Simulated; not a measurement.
# 1T-BiTeBr monolayer in a perpendicular field

Wanted: the out-of-plane response of the 1T-BiTeBr monolayer. A positive field points along +c.

Calculated with an electronic-structure code; plane-wave DFT, LDA, built-in PAW, in the first sound run; inputs show where later runs differ.

## (1) Starting point

The cell holds 3 atoms: 1 Br, 1 Bi and 1 Te. Cell: a = 4.296 Å, b = 4.296 Å, c = 37.211 Å, α = 90.0°, β = 90.0°, γ = 120.0°. Vacuum lies along c.

As a file:

```cif
data_structure
_symmetry_space_group_name_H-M 'P 1'
_symmetry_Int_Tables_number 1
_cell_length_a 4.2965
_cell_length_b 4.2965
_cell_length_c 37.2108
_cell_angle_alpha 90.000
_cell_angle_beta 90.000
_cell_angle_gamma 120.000
_cell_volume 594.88
loop_
_atom_site_label
_atom_site_type_symbol
_atom_site_fract_x
_atom_site_fract_y
_atom_site_fract_z
_atom_site_occupancy
Br1 Br 0.66667 0.33333 0.45820 1
Bi2 Bi 0.00000 0.00000 0.49755 1
Te3 Te 0.33333 0.66667 0.54180 1
```

## (2) Relaxing the slab

The starting cell is a guess, so the in-plane lattice and the atoms are relaxed first, with the slab cut off from its images along the normal.

The input, input.yaml:

```yaml
crystal:
  lattice:
    - [4.2965, 0.0, 0.0]
    - [-2.14825, 3.7208781474, 0.0]
    - [0.0, 0.0, 37.210823101]
  atoms:
    - { symbol: Br, position: [0.6666666667, 0.3333333333, 0.458200023] }
    - { symbol: Bi, position: [0.0, 0.0, 0.4975467942] }
    - { symbol: Te, position: [0.3333333333, 0.6666666667, 0.541799977] }
  periodic: [true, true, false]
kpoints:
  mp_grid: { grid: [12, 12, 1] }
hamiltonian:
  xc: lda
scf:
  occupations: { method: fermi_dirac, width: 0.05 }
  convergence: { dr2_threshold: 1.0e-09 }
relax:
  f_tol: 0.004
  max_steps: 90
  cell: {}
output:
  write_potential: true
  write_density: true
  volumetric_format: npy
```

Started as:

```console
dft run input.yaml --threads 4 --pin off --max-ram 6144MiB --backend cpu --events-out ev --progress --plain --runs-dir out
```

Numbers of over 12 decimals in the logs are rounded to 6 here.

What it wrote:

```text
Warning: relax.cell: scf.convergence.dr2_threshold = 1e-9 eV is looser than the 1.7452648399e-10 eV advised for a relaxation that steers and ends on the stress (1e-10 eV for each atom of the cell: 3, times the square of relax.cell.stress_2d_tol = 0.05 N/m over 13.1 Å (the atoms' height at the walk's start and 5 Å past either face), 3.814e-2 GPa, over a crystal's default 0.05). What an SCF threshold leaves in a stress goes as its square root, and in the free energy as the threshold itself, and one threshold admits the most on a small cell: [figures from the program's tests cut] Set scf.convergence.dr2_threshold to 1.7452648399e-10 eV or tighter. [rest of the remark cut]
Engine: dft, x86_64-unknown-linux-gnu
Pseudopotentials: kind: paw
Pseudopotential: Br, paw, valence charge 7, recommended cutoff 420 eV (normal), Br.paw
Pseudopotential: Bi, paw, valence charge 15, recommended cutoff 420 eV (normal), Bi.paw
Pseudopotential: Te, paw, valence charge 16, recommended cutoff 420 eV (normal), Te.paw
Functional definition: SPW92
  exchange = slater_x
  correlation = pw_c
Crystal: 3 atoms, lattice volume = 594.880 Å³
Basis set: ecut = 420 eV, 11567 PW (Γ)
Bands: 23, of which v1, the nominal top of the filled ones, is band 19 counted from 1 (18 counted from 0)
Symmetry: 6 space group operations
Space group: P3m1 (ITA 156), of the structure as read, at distance tolerance 8.4e-5 Å
k-points: 19 of 144 (time reversal used)
Non-local potential: Br, projectors of the file, l = 0: 2, l = 1: 2, l = 2: 2
Non-local potential: Bi, projectors of the file, l = 0: 2, l = 1: 2, l = 2: 2, l = 3: 2
Non-local potential: Te, projectors of the file, l = 0: 2, l = 1: 2, l = 2: 2, l = 3: 2
PAW form: soft (Blöchl's): semilocal exchange-correlation on the pseudo side does not see the compensation charge
PAW frozen core: Br, regenerated for the run's functional, and the local potential with it (the file was generated under x = pbe(κ = 0.804, μ = 0.219515), c = pbe(β = 0.066725))
PAW frozen core: Bi, regenerated for the run's functional, and the local potential with it (the file was generated under x = pbe(κ = 0.804, μ = 0.219515), c = pbe(β = 0.066725))
PAW frozen core: Te, regenerated for the run's functional, and the local potential with it (the file was generated under x = pbe(κ = 0.804, μ = 0.219515), c = pbe(β = 0.066725))
PAW one-centre angular grid: Br, 110 points (default); XC on 64 Gauss nodes
PAW one-centre angular grid: Bi, 590 points (default); XC on 64 Gauss nodes
PAW one-centre angular grid: Te, 590 points (default); XC on 64 Gauss nodes
Initial density: superposition of atomic densities (neutral atoms: chi_scale 0, normalization atom), corrected by the library's trained network
Initial wavefunctions: pseudopotential atomic-orbital guess
Functional: x = slater, c = lda
SCF iter   1: F=—  HF=-21607.898080 eV  |F-HF|=—  |Δ(HF+E_count)|=         —  Δρ=1.84e-3  dr2=7.13e-2  ethr=1.77e-3  ⟨swp⟩=17.3  Hψ=3830  notcnv=0
preconditioner: auto → Resta (q_TF=auto, 1.725 Å⁻¹)  ε∞=1.5  [insulator: Δε(μ)=1.285 eV  Ē_g=9.071 eV  σ=0.050 eV  W_gap=1.00  n_scr=50 (ndim 8)  ℏωp=6.4 eV  f_vac=0.808  D(μ)=0.00/eV (n_scr^D=0)  ε∞_Penn≈1.5  vacuum switching on, ρ_ref=6.0e-3 e/Å³]
SCF iter   2: F=—  HF=-21607.916287 eV  |F-HF|=—  |Δ(HF+E_count)|=   1.82e-2  Δρ=2.15e-3  dr2=3.01e-1  ethr=1.88e-4  ⟨swp⟩=5.9  Hψ=1246  notcnv=0  recentre
SCF iter   3: F=—  HF=-21607.890933 eV  |F-HF|=—  |Δ(HF+E_count)|=   2.54e-2  Δρ=1.18e-3  dr2=2.46e-2  ethr=1.88e-4  ⟨swp⟩=5.2  Hψ=997  notcnv=0
SCF iter   4: F=—  HF=-21607.887802 eV  |F-HF|=—  |Δ(HF+E_count)|=   3.13e-3  Δρ=3.67e-4  dr2=8.10e-4  ethr=6.48e-5  ⟨swp⟩=3.5  Hψ=710  notcnv=0
SCF iter   5: F=—  HF=-21607.887895 eV  |F-HF|=—  |Δ(HF+E_count)|=   9.39e-5  Δρ=1.22e-4  dr2=1.59e-4  ethr=2.13e-6  ⟨swp⟩=3.7  Hψ=1050  notcnv=0
SCF iter   6: F=—  HF=-21607.887904 eV  |F-HF|=—  |Δ(HF+E_count)|=   8.16e-6  Δρ=4.88e-5  dr2=1.29e-5  ethr=4.18e-7  ⟨swp⟩=2.5  Hψ=666  notcnv=0  defer=1
SCF iter   7: F=—  HF=-21607.887902 eV  |F-HF|=—  |Δ(HF+E_count)|=   1.41e-6  Δρ=9.95e-6  dr2=6.37e-7  ethr=3.40e-8  ⟨swp⟩=2.7  Hψ=886  notcnv=0
SCF iter   8: F=—  HF=-21607.887710 eV  |F-HF|=—  |Δ(HF+E_count)|=   1.92e-4  Δρ=3.14e-6  dr2=5.89e-8  ethr=1.68e-9  ⟨swp⟩=3.0  Hψ=909  notcnv=0
SCF iter   9: F=—  HF=-21607.887710 eV  |F-HF|=—  |Δ(HF+E_count)|=   2.09e-8  Δρ=6.45e-7  dr2=3.27e-9  ethr=1.55e-10  ⟨swp⟩=3.5  Hψ=1017  notcnv=0
SCF iter  10: F=—  HF=-21607.887710 eV  |F-HF|=—  |Δ(HF+E_count)|=   3.55e-9  Δρ=2.58e-7  dr2=2.69e-9  ethr=2.63e-12  ⟨swp⟩=12.3  Hψ=3470  notcnv=0
SCF iter  11: F=-21607.887710 eV  HF=-21607.887710 eV  |F-HF|=1.09e-10  |Δ(HF+E_count)|=  2.04e-10  Δρ=6.10e-8  dr2=7.17e-11  ethr=2.63e-12  ⟨swp⟩=8.9  Hψ=2837  notcnv=0
SCF 1 converged in 11 iterations: F = -21607.887710 eV  dr2 = 7.17e-11
  greatest PAW one-centre occupation: 0.999 electrons in one spin orbital (limit 2), on the Te atom at site 2 (counted from 0), in its partial waves of l = 2
relax step   1: F+E_penalty+E_count = -21607.88770997 eV  Δ(F+E_penalty+E_count) = +0.000e0 eV  max|allowed force component| = 1.190e0 eV/Å  Δτ_max = 0.0000 Å  P = +1.733 N/m  Ω = 594.880 Å³  fix = [c, alpha, beta]  reactions: c +0.000 N/m  (11 SCF iters, accepted)
Crystal: 3 atoms, lattice volume = 597.099 Å³
Basis set: ecut = 420 eV, 11603 PW (Γ)
Initial density: handed on by an earlier stage of this run
Initial wavefunctions: those handed on with the density
iter 1 solved again at ethr=4.76e-4 eV; its pass at ethr=3.10e-3 eV (dr2=1.81e-1 eV) is discarded
SCF iter   1: F=—  HF=-21608.088345 eV  |F-HF|=—  |Δ(HF+E_count)|=         —  Δρ=2.13e-3  dr2=2.15e-1  ethr=4.76e-4  ⟨swp⟩=2.0  Hψ=3159  notcnv=0
eigensolver tolerance schedule calibrated: the retry pair's looser diagonalisation under-reported the residual by θ = 0.16 (0.20/decade); ethr = c·dr2/N_el runs at the constant in force after the calibration composes with the one it found (an armed cap, an earlier calibration), c = 2.6e-2
preconditioner: auto → Resta (q_TF=auto, 1.724 Å⁻¹)  ε∞=1.6  [insulator: Δε(μ)=1.454 eV  Ē_g=7.745 eV  σ=0.050 eV  W_gap=1.00  n_scr=50 (ndim 8)  ℏωp=6.1 eV  f_vac=0.800  D(μ)=0.00/eV (n_scr^D=0)  ε∞_Penn≈1.6  vacuum switching on, ρ_ref=4.4e-3 e/Å³]
SCF iter   2: F=—  HF=-21608.160486 eV  |F-HF|=—  |Δ(HF+E_count)|=   7.21e-2  Δρ=3.89e-3  dr2=1.13e0  ethr=1.48e-4  ⟨swp⟩=6.4  Hψ=1492  notcnv=0  recentre
SCF iter   3: F=—  HF=-21608.064696 eV  |F-HF|=—  |Δ(HF+E_count)|=   9.58e-2  Δρ=1.17e-3  dr2=3.55e-2  ethr=1.48e-4  ⟨swp⟩=5.3  Hψ=1121  notcnv=0
[...]
preconditioner: auto → Resta (q_TF=auto, 1.724 Å⁻¹)  ε∞=1.5  [insulator: Δε(μ)=1.456 eV  Ē_g=8.833 eV  σ=0.050 eV  W_gap=1.00  n_scr=50 (ndim 8)  ℏωp=6.4 eV  f_vac=0.800  D(μ)=0.00/eV (n_scr^D=0)  ε∞_Penn≈1.5  vacuum switching on, ρ_ref=5.7e-3 e/Å³]
SCF iter   2: F=—  HF=-21608.060234 eV  |F-HF|=—  |Δ(HF+E_count)|=   4.93e-4  Δρ=2.93e-4  dr2=6.70e-3  ethr=2.55e-6  ⟨swp⟩=3.4  Hψ=826  notcnv=0  recentre
SCF iter   3: F=—  HF=-21608.059631 eV  |F-HF|=—  |Δ(HF+E_count)|=   6.03e-4  Δρ=4.54e-5  dr2=1.49e-5  ethr=2.55e-6  ⟨swp⟩=2.1  Hψ=519  notcnv=0
SCF iter   4: F=—  HF=-21608.059639 eV  |F-HF|=—  |Δ(HF+E_count)|=   7.88e-6  Δρ=1.97e-5  dr2=4.93e-6  ethr=3.91e-8  ⟨swp⟩=3.5  Hψ=1002  notcnv=0
SCF iter   5: F=—  HF=-21608.059645 eV  |F-HF|=—  |Δ(HF+E_count)|=   5.58e-6  Δρ=9.68e-6  dr2=5.24e-7  ethr=1.30e-8  ⟨swp⟩=2.6  Hψ=724  notcnv=0
SCF iter   6: F=—  HF=-21608.059451 eV  |F-HF|=—  |Δ(HF+E_count)|=   1.93e-4  Δρ=2.02e-6  dr2=4.54e-8  ethr=1.38e-9  ⟨swp⟩=2.2  Hψ=859  notcnv=0
SCF iter   7: F=—  HF=-21608.059451 eV  |F-HF|=—  |Δ(HF+E_count)|=   1.19e-8  Δρ=3.79e-7  dr2=1.35e-9  ethr=1.19e-10  ⟨swp⟩=3.3  Hψ=973  notcnv=0
SCF iter   8: F=-21608.059451 eV  HF=-21608.059451 eV  |F-HF|=1.02e-10  |Δ(HF+E_count)|=  1.35e-10  Δρ=1.32e-7  dr2=1.35e-10  ethr=2.63e-12  ⟨swp⟩=11.4  Hψ=3211  notcnv=0
SCF 3 converged in 8 iterations: F = -21608.059451 eV  dr2 = 1.35e-10
relax step   3: F+E_penalty+E_count = -21608.05945132 eV  Δ(F+E_penalty+E_count) = -2.677e-4 eV  max|allowed force component| = 2.025e-2 eV/Å  Δτ_max = 0.0054 Å  P = -0.780 N/m  Ω = 597.286 Å³  energy of the carried Pulay correction = -7.652e-5 eV  fix = [c, alpha, beta]  reactions: c -0.000 N/m  (8 SCF iters, accepted)
[...]
relax step   4: F+E_penalty+E_count = -21608.07009834 eV  Δ(F+E_penalty+E_count) = -1.065e-2 eV  max|allowed force component| = 2.449e-2 eV/Å  Δτ_max = 0.0226 Å  P = -0.523 N/m  Ω = 587.467 Å³  energy of the carried Pulay correction = +2.378e-4 eV  fix = [c, alpha, beta]  reactions: c -0.000 N/m  (8 SCF iters, accepted)
[...]
relax step   5: F+E_penalty+E_count = -21608.07692224 eV  Δ(F+E_penalty+E_count) = -6.824e-3 eV  max|allowed force component| = 3.256e-3 eV/Å  Δτ_max = 0.0303 Å  P = +0.022 N/m  Ω = 571.496 Å³  energy of the carried Pulay correction = +7.603e-4 eV  fix = [c, alpha, beta]  reactions: c +0.000 N/m  (8 SCF iters, accepted)
Initial wavefunctions: pseudopotential atomic-orbital guess (no wavefunctions were taken with the density)
iter 1 solved again at ethr=2.99e-6 eV; its pass at ethr=3.10e-3 eV (dr2=1.13e-3 eV) is discarded
SCF iter   1: F=—  HF=-21608.076363 eV  |F-HF|=—  |Δ(HF+E_count)|=         —  Δρ=1.95e-5  dr2=3.64e-7  ethr=2.99e-6  ⟨swp⟩=4.8  Hψ=5128  notcnv=0
eigensolver tolerance schedule: the retry pair's looser diagonalisation over-reported the residual by 3113.34 of it (diagonalisation noise at an unbounded share of the residual, at the tolerance the schedule requests for it); recorded, not acted on — ethr = c·dr2/N_el stays at c = 1.0e-1
preconditioner: auto → Resta (q_TF=auto, 1.737 Å⁻¹)  ε∞=1.5  [insulator: Δε(μ)=1.628 eV  Ē_g=8.887 eV  σ=0.050 eV  W_gap=1.00  n_scr=38 (ndim 8)  ℏωp=6.6 eV  f_vac=0.797  D(μ)=0.00/eV (n_scr^D=0)  ε∞_Penn≈1.5  vacuum switching on, ρ_ref=5.7e-3 e/Å³]
SCF iter   2: F=—  HF=-21608.076165 eV  |F-HF|=—  |Δ(HF+E_count)|=   1.99e-4  Δρ=9.87e-6  dr2=1.09e-7  ethr=9.59e-10  ⟨swp⟩=5.4  Hψ=1583  notcnv=0
SCF iter   3: F=—  HF=-21608.076165 eV  |F-HF|=—  |Δ(HF+E_count)|=   3.90e-8  Δρ=2.28e-6  dr2=1.05e-7  ethr=2.87e-10  ⟨swp⟩=3.7  Hψ=963  notcnv=0
SCF iter   4: F=—  HF=-21608.076165 eV  |F-HF|=—  |Δ(HF+E_count)|=   2.21e-8  Δρ=8.62e-7  dr2=1.32e-8  ethr=2.78e-10  ⟨swp⟩=2.0  Hψ=545  notcnv=0
SCF iter   5: F=—  HF=-21608.076165 eV  |F-HF|=—  |Δ(HF+E_count)|=   1.02e-9  Δρ=6.41e-7  dr2=2.96e-8  ethr=3.46e-11  ⟨swp⟩=3.2  Hψ=720  notcnv=0
SCF iter   6: F=-21608.076165 eV  HF=-21608.076165 eV  |F-HF|=1.06e-10  |Δ(HF+E_count)|=   2.47e-9  Δρ=2.49e-7  dr2=1.12e-10  ethr=2.63e-12  ⟨swp⟩=15.4  Hψ=4264  notcnv=0
SCF 6 converged in 6 iterations: F = -21608.076165 eV  dr2 = 1.12e-10
  Residual-converged pass: ⟨swp⟩=1.1  Hψ=517  notcnv=0  max |occ|·‖R‖ = 7.1e-9 eV (tolerance 1.0e-8 eV)  dr2=1.12e-10  dr2_onsite=9.85e-12  max |Δocc| = 4.0e-17
relax step   6: F+E_penalty+E_count = -21608.07616476 eV  Δ(F+E_penalty+E_count) = +7.575e-4 eV  max|allowed force component| = 3.264e-3 eV/Å  Δτ_max = 0.0000 Å  P = +0.021 N/m  Ω = 571.496 Å³  fix = [c, alpha, beta]  reactions: c +0.000 N/m  stress off target by 2.12e-2 N/m on what of the cell is left free  SCF on the basis re-selected at this cell (its energy is not comparable with the rows above)  (6 SCF iters)
basis re-selected at this cell: Δ(F+E_penalty+E_count) = +7.575e-4 eV, ΔP = -0.001 N/m vs the last step (what re-selecting the basis moved, of the pressure what is left beyond the Pulay correction that the steps carried, after the strain that the cell walked since its last selection, with what the two solves' SCF thresholds leave and, on support functions, any second-order correction that the steps lacked; it is no m [...]
WARN: The output density's exchange-correlation potential varies sharply where the density is thin. Do not read a vacuum level from v_tot or v_xc, or from such a field of the output density. On a cell that repeats whose density bears no net charge and no dipole along the vacuum's axis use v_es (v_loc + v_h of the components); under efield.dipole_correction with no amplitude use v_es + v_field, which holds any externa [...]
SCF converged after 6 iterations
Free energy (F): -21608.076165 eV
Harris-Foulkes:  -21608.076165 eV  (|F-HF|=1.06e-10)
Internal energy: -21608.076165 eV  (E = F + TS)
E sigma→0 (E₀):  -21608.076165 eV
Fermi energy:    -5.373099 eV
--- Per-component energies (eV) ---
  E_band       = -905.506395
  E_kinetic    = 617.926862
  E_local      = -68547.274132  (includes V_loc(G=0)·N_el)
  E_nonlocal   = 332.658502
  E_hartree    = 33864.661335
  E_xc         = -535.880604
  E_vxc        = -354.609686  (∫ρ·V_xc dr)
  E_paw        = -17023.165272  (= ΣΔE_a)
  E_vpaw       = -683.529624  (= ΣTr[D̂ρ^β])
  E_aug_tail   = -0.000727  (compensation charges beyond the density's cutoff)
  E_ewald      = 29682.117584
  E_core_change = 0.880288  (= ΣΔE_core)
  E_smearing   = -0.000000  (= −TS)
  E_closure    = -0.000000  (closes the sum)
  Σ components = -21608.076165   (vs F -21608.076165, Δ=0.00e0)
--- Forces (eV/Å), atoms counted from 1 ---
  atom   1  Br    -0.00000000     0.00000000     0.00251340
  atom   2  Bi     0.00000000    -0.00000000    -0.00229866
  atom   3  Te     0.00000000    -0.00000000    -0.00246549
  max |Σ_I F_I| component: 2.25e-3 eV/Å
--- 2D stress c σ (N/m, compression-positive) ---
        0.021221       0.000000      -0.000000
        0.000000       0.021221      -0.000000
       -0.000000      -0.000000       0.000000
  P = ½ c Tr σ = 0.0212 N/m
--- Band table (eV; the first three rows and the last of 19) ---
  k-point 0: bands = [... 15 lower, -7.9087, -6.7053, -6.4194, -6.4194, -4.6312, -3.5937, -3.5937, -0.8860]
  k-point 1: bands = [... 15 lower, -7.9836, -7.0054, -6.4833, -6.3603, -4.2388, -3.6268, -3.4719, -0.7868]
  k-point 2: bands = [... 15 lower, -8.1778, -7.4285, -6.6309, -6.2850, -4.0896, -3.1937, -3.0964, -0.5936]
  k-point 18: bands = [... 15 lower, -9.5557, -7.6847, -7.3118, -6.7341, -3.2745, -2.3987, -2.1261, 0.9308]
  the weakly bound empty levels are not read free of the cell's end (no_gap_told)
--- Relaxed structure (5 steps of the walk, 5 accepted, 1 SCFs on fresh bases) ---
  F+E_penalty+E_count = -21608.07616476 eV   max|allowed force component| = 3.264e-3 eV/Å   (the final SCF, on the basis selected at the relaxed cell)
  cell:  # Å, volume = 571.4962 Å³
    - [4.211208, 0.0, 0]
    - [-2.105604, 3.647013, 0]
    - [0, 0, 37.210823101]
  atoms:
    - { symbol: Br, position: [0.666667, 0.333333, 0.451494] }
    - { symbol: Bi, position: [0, 0, 0.499534] }
    - { symbol: Te, position: [0.333333, 0.666667, 0.546519] }
```

It took 30 s on 4 threads of Intel Xeon Platinum 8488C (Sapphire Rapids), shared host; peak memory 0.95 GiB; 1.9 min of CPU time.

The steps of the relaxation:

```csv
step,energy less that of the first step (eV),largest force component (eV/Å),volume (Å³)
1,0.0000,1.1902,594.88
2,-0.1715,0.1016,597.10
3,-0.1717,0.0203,597.29
4,-0.1824,0.0245,587.47
5,-0.1892,0.0033,571.50
6*,-0.1885,0.0033,571.50
```

Relaxation steps marked * repeat the geometry before them on a plane-wave basis chosen anew for their cell, so energy and pressure can jump there.

The run keeps the 6 symmetry operations that it works with, so distortions that break them were not tested.

```csv
cell as run,before,after,change
a (Å),4.296,4.211,-2.0 %
b (Å),4.296,4.211,-2.0 %
```

The atoms that moved most (Å, along periodic axes as changes of fractional coordinates times the final cell, across vacuum about the mean position):

```csv
atom,dx,dy,dz,length
Br1,0.000,0.000,-0.250,0.250
Te3,0.000,0.000,0.176,0.176
Bi2,0.000,0.000,0.074,0.074
```

Final coordinates:

```
Br Bi Te
1.0
     4.21121    0.00000    0.00000
    -2.10560    3.64701    0.00000
     0.00000    0.00000   37.21082
Br Bi Te
1 1 1
Direct
  0.66667 0.33333 0.45149
  0.00000 0.00000 0.49953
  0.33333 0.66667 0.54652
```

The lattice constant a goes from 4.296 to 4.211 Å.

(Part 1 of 3 ends here.)

[Logs are printed without paths, hosts, clocks, repeated set-up lines and the standing remarks that a program may print on its own settings, such as how far it seeks lower states.]

[Hosts, paths, dates, database ids (printed as entryN), source tags and the programs' standing remarks are cut or masked in the printed files.]

[Maps of the electrostatic potential energy from the program leave out the sawtooth potential of an applied field or a dipole correction, so their vacuum need not be flat; planar profiles and work functions include it.]
